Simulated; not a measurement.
Planning a run of the program on InP (honeycomb monolayer). The input:

```yaml
crystal:
  lattice:
    - [4.1722798442, 0.0, 0.0]
    - [-2.0861399221, 3.6133003367, 0.0]
    - [0.0, 0.0, 24.2]
  atoms:
    - { symbol: In, position: [0.3333333333, 0.6666666667, 0.4901038385] }
    - { symbol: P, position: [0.6666666667, 0.3333333333, 0.5098961615] }
  periodic: [true, true, false]
kpoints:
  mp_grid: { grid: [6, 6, 1] }
hamiltonian:
  xc: pbesol
  pseudopotentials: { kind: paw, paw: { folder: soft_1 }, xc_functional: pbe }
scf:
  occupations: { method: fixed }
  convergence: { dr2_threshold: 1.0e-10 }
gw:
  n_empty_bands: 707
  ecut_chi: 90.0
  qp_bands: [v2, c2]
  qp_kpoints: band_edges
  screening: { model: contour_deformation }
```

```sh
dft run input.yaml --threads 8 --pin off --max-ram 17510MiB --backend cpu --events-out ev --progress --plain --runs-dir out
```

Question: How long will it take on 8 threads of Arm Neoverse V1, shared host, and how much memory?

It took 5.5 min; on shared hardware allow 2.8 min to 11 min. Peak host memory was 14 GiB. The sizes that set the cost: 7035 plane waves a state, 7 irreducible k points, 716 bands summed, 739 plane waves in the screening and 11 SCF cycles.

The screening grows as filled bands × empty bands × pairs of k points, times the square of the screening basis for the matrix.

[Paths, hosts, dates, memory and timing lines, banners, echoed tables and standing remarks are left out of the program output.]

[Logs are printed without paths, hosts, clocks, repeated set-up lines and the standing remarks that a program may print on its own settings, such as how far it seeks lower states.]

[Runs of the session that timed out or met a known fault of the program may be left out.]

[Cells called generated may have been cut or substituted from an entry of the Crystallography Open Database or the Materials Project.]

[Hosts, paths, dates, database ids (printed as entryN), source tags and the programs' standing remarks are cut or masked in the printed files.]
